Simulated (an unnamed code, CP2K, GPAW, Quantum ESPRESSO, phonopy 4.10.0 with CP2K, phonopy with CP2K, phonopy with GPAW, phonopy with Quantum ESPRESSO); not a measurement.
# Rb3HS (Pm-3m): modes at Γ in several programs, part 2 of 2

Is this structure of Rb3HS (Pm-3m) stable at the zone centre, and do the programs agree?

unnamed code; DFT LDA, scalar-relativistic, plane waves, PAW (first level; the others are named where they enter).

So far, highest optical zone-centre mode (no LO-TO term) (cm⁻¹): step 6 (reference phonons by linear response, LDA) 200; step 8 (from forces to phonons, GPAW LDA) 202; step 11 (force constants by phonopy, Quantum ESPRESSO LDA) 200.

The structure was built from a prototype and need not be the compound's stable phase.

### Step 13. Displaced cells, CP2K GFN1-xTB

Extended tight binding keeps a minimal basis and fitted matrix elements, to save cost against DFT; its parameters were fitted to molecules.

This step: GFN1-xTB tight binding, periodic (CP2K 2026.2).

forces.py reads:

```python
import os
import numpy as np
from ase.io import read, write
from ase.calculators.cp2k import CP2K
from glob import glob

INP = '''&FORCE_EVAL
 &DFT
  &QS
   METHOD xTB
   EPS_DEFAULT 1E-12
   &XTB
    GFN_TYPE 1
    DO_EWALD T
    CHECK_ATOMIC_CHARGES F
   &END
  &END
  &POISSON
   &EWALD
    EWALD_TYPE SPME
    ALPHA 1.0
    GMAX 75
   &END
  &END
  &KPOINTS
   SCHEME MONKHORST-PACK 4 4 4
   GAMMA_CENTERED T
  &END
  &SCF
   EPS_SCF 1E-6
   SCF_GUESS ATOMIC
   ADDED_MOS 10
   &DIAGONALIZATION
   &END
   &MIXING
    METHOD BROYDEN_MIXING
    ALPHA 0.2
    NBUFFER 10
   &END
   &SMEAR
    METHOD FERMI_DIRAC
    ELECTRONIC_TEMPERATURE 300
   &END
  &END
 &END
&END'''

def calculator(label):
    return CP2K(command='mpirun -n 2 cp2k.psmp -s', label=label, xc=None, basis_set=None, basis_set_file=None, potential_file=None,
                pseudo_potential=None, cutoff=None, max_scf=200, poisson_solver=None, stress_tensor=False, print_level='MEDIUM', inp=INP)

forces = []
for name in sorted(glob('POSCAR-*')):
    atoms = read(name, format='vasp')
    atoms.calc = calculator(name.replace('POSCAR', 'disp'))
    forces.append(atoms.get_forces())
    print(name, 'energy', round(atoms.get_potential_energy(), 6), 'eV  largest force', round(float(abs(forces[-1]).max()), 5), 'eV/A', flush=True)
    atoms.calc.close()
np.save('forces.npy', np.array(forces))
```

POSCAR reads:

```
H  S  Rb
 1.0000000000000000
     6.1225112116484572   -0.0000000000000000   -0.0000000000000000
    -0.0000000000000000    6.1225112116484572    0.0000000000000000
    -0.0000000000000000    0.0000000000000000    6.1225112116484572
 H   S   Rb 
   1   1   3
Direct
 -0.0000000000000000 -0.0000000000000000  0.0000000000000000
  0.4999999999999999  0.4999999999999999  0.4999999999999999
  0.4999999999999999  0.4999999999999999 -0.0000000000000000
  0.4999999999999999  0.0000000000000000  0.4999999999999999
  0.0000000000000000  0.4999999999999999  0.4999999999999999
```

displace.py reads:

```python
import phonopy
from phonopy.interface.calculator import read_crystal_structure, write_supercells_with_displacements

cell, info = read_crystal_structure('POSCAR', interface_mode='vasp')
ph = phonopy.Phonopy(cell, supercell_matrix=[1, 1, 1], primitive_matrix='P')
ph.generate_displacements(distance=0.03)
write_supercells_with_displacements('vasp', ph.supercell, ph.supercells_with_displacements)
ph.save('phonopy_disp.yaml')
print(len(ph.supercells_with_displacements), 'displaced supercells of', len(ph.supercell), 'atoms')
```

The run is started by

```bash
$ python displace.py
$ python forces.py
```

The largest force components lie between 0.020 and 0.059 eV/Å.

### Step 14. Force constants by phonopy, CP2K GFN1-xTB

phonons.py reads:

```python
import numpy as np
import phonopy

ph = phonopy.load('phonopy_disp.yaml', produce_fc=False, is_nac=False)
f = np.load('forces.npy')
ph.forces = f - f.mean(axis=1, keepdims=True)
ph.produce_force_constants()
ph.symmetrize_force_constants()
ph.run_qpoints([[0, 0, 0]])
print('THz', np.round(ph.qpoints.frequencies[0], 3))
ph.set_irreps([0, 0, 0], degeneracy_tolerance=0.05)
ph.show_irreps()
```

The run is started by

```bash
$ python phonons.py
```

Worked out from the results:

```
highest optical zone-centre mode (no LO-TO term) : 145.6 cm⁻¹
lowest optical zone-centre mode                  : -421.0 cm⁻¹
```

No LO-TO term; unit eigenvectors of the mass-weighted matrix. The modes at Γ (shares of kinetic energy by element, %) (negative means imaginary):

| mode | frequency (cm⁻¹) | symmetry | H % | S % | Rb % |
| --- | --- | --- | --- | --- | --- |
| 1 | -421.0 | T1u | 100 | 0 | 0 |
| 2 | -421.0 | T1u | 100 | 0 | 0 |
| 3 | -421.0 | T1u | 100 | 0 | 0 |
| 4 | -76.4 | T2u | 0 | 0 | 100 |
| 5 | -76.4 | T2u | 0 | 0 | 100 |
| 6 | -76.4 | T2u | 0 | 0 | 100 |
| 7 | 0.0 | T1u | 0 | 11 | 89 |
| 8 | 0.0 | T1u | 0 | 11 | 89 |
| 9 | 0.0 | T1u | 0 | 11 | 89 |
| 10 | 22.7 | T1u | 0 | 31 | 69 |
| 11 | 22.7 | T1u | 0 | 31 | 69 |
| 12 | 22.7 | T1u | 0 | 31 | 69 |
| 13 | 145.6 | T1u | 0 | 58 | 42 |
| 14 | 145.6 | T1u | 0 | 58 | 42 |
| 15 | 145.6 | T1u | 0 | 58 | 42 |

Displacements in mode 3 (-421.0 cm⁻¹), the largest set to 1:
```
H1  1.00 0.00 0.00
S2  0.00 0.00 0.00
Rb3 0.00 0.00 0.00
Rb4 0.00 0.00 0.00
Rb5 0.00 0.00 0.00
```

Displacements in mode 10 (22.7 cm⁻¹), the largest set to 1:
```
H1  -0.23  0.00 -0.03
S2   1.00  0.00  0.14
Rb3 -0.49  0.00  0.09
Rb4 -0.49  0.00 -0.07
Rb5  0.60  0.00 -0.07
```

The highest optical mode goes from 200 cm⁻¹ in the first level to 146 cm⁻¹ in the same cell, which was relaxed with LDA and not with GFN1-xTB.

### Step 15. Side by side: unnamed-code LDA and CP2K GFN1-xTB

Numbers from this step:

| Item | Value |
| --- | --- |
| root-mean-square difference | 101.5 cm⁻¹ |
| largest difference | 178.9 cm⁻¹ |

Optical modes, paired by symmetry label. Frequencies side by side, by row:

| q (reciprocal lattice) | mode | unnamed-code LDA (cm⁻¹) | CP2K GFN1-xTB (cm⁻¹) |
| --- | --- | --- | --- |
| 0 0 0 | 1 | -242.1 | -421 |
| 0 0 0 | 2 | -242.1 | -421 |
| 0 0 0 | 3 | -242.1 | -421 |
| 0 0 0 | 4 | -27.5 | -76.4 |
| 0 0 0 | 5 | -27.5 | -76.4 |
| 0 0 0 | 6 | -27.5 | -76.4 |
| 0 0 0 | 10 | 84.4 | 22.7 |
| 0 0 0 | 11 | 84.4 | 22.7 |
| 0 0 0 | 12 | 84.4 | 22.7 |
| 0 0 0 | 13 | 200.3 | 145.6 |
| 0 0 0 | 14 | 200.3 | 145.6 |
| 0 0 0 | 15 | 200.3 | 145.6 |

The largest difference on the solved modes is 178.9 cm⁻¹, 74 % of the first level's largest frequency in size, on a mode that goes from 242i to 421i cm⁻¹.

### Step 16. All levels side by side

Results are set side by side.

Optical modes at the zone centre, no LO-TO term. Levels:

| level | volume (Å³/atom) | highest (cm⁻¹) | median (cm⁻¹) | lowest optical (cm⁻¹) | imaginary modes | CPU time (s) |
| --- | --- | --- | --- | --- | --- | --- |
| unnamed-code LDA | 45.9 | 200.3 | 28.5 | -242.1 | 6 | 154 |
| GPAW LDA 600 | 45.9 | 201.7 | 28.1 | -242.2 | 6 | – |
| Quantum ESPRESSO LDA PseudoDojo 62 | 45.9 | 200.5 | 28.4 | -242.3 | 6 | – |
| CP2K GFN1-xTB | 45.9 | 145.6 | -26.9 | -421 | 6 | – |

The highest mode spans 145.6 to 201.7 cm⁻¹ over the rows.

### Step 17. Results

```
space group after relaxation                                        : Pm-3m
volume per atom                                                     : 45.9 Å³
gap on the k-mesh                                                   : 1.83 eV
highest and lowest optical mode, unnamed-code LDA                         : 200 and -242 cm⁻¹
highest and lowest optical mode, GPAW LDA 600                       : 202 and -242 cm⁻¹
highest and lowest optical mode, Quantum ESPRESSO LDA PseudoDojo 62 : 200 and -242 cm⁻¹
highest and lowest optical mode, CP2K GFN1-xTB                      : 146 and -421 cm⁻¹
highest optical zone-centre mode (no LO-TO term) (first level)      : 200.3 cm⁻¹
```

In words: With unnamed-code LDA the optical modes of Rb3HS at the zone centre run from 242i to 200 cm⁻¹, so the structure is a saddle point at this level. Without the LO-TO term the highest polar mode is the transverse one. In the first level's cell, Quantum ESPRESSO LDA PseudoDojo 62 misses unnamed-code LDA by 0.058 %, and CP2K GFN1-xTB, the farthest of those kept, misses it by 42 % of its largest frequency in size (root mean square). Of the further levels GPAW LDA 600 and Quantum ESPRESSO LDA PseudoDojo 62 stand closest, 0.27 % apart by the same measure. Imaginary modes count as negative numbers here; near zero a small change of the force constants moves a frequency far, so these shares overstate differences in soft modes and another measure could rank the levels otherwise. Where modes are paired by rank, a crossing of modes can hide larger changes than these shares show. Run on this crystal but set aside and not shown: SIESTA LDA DZP (a grid too coarse for forces; it missed the first level by 11 % in the root mean square). Every level has imaginary modes at the zone centre, so this structure is a saddle point. No LO-TO term was added to the displaced-cell results, so polar modes near Γ lack their splitting. Fitted and semiempirical models are trusted only near the systems that they were fitted to. These are harmonic frequencies at zero temperature: anharmonic shifts and linewidths and thermal expansion are left out. The structure is a hypothetical one, built on a prototype.

[Host names and launcher messages were left out of these logs when they were recorded.]

[Logs are printed without paths, hosts, clocks, repeated set-up lines and the standing remarks that a program may print on its own settings, such as how far it seeks lower states.]

[Hosts, paths, dates, database ids (printed as entryN), source tags and the programs' standing remarks are cut or masked in the printed files.]

[This study's Quantum ESPRESSO runs used version 7.5.]
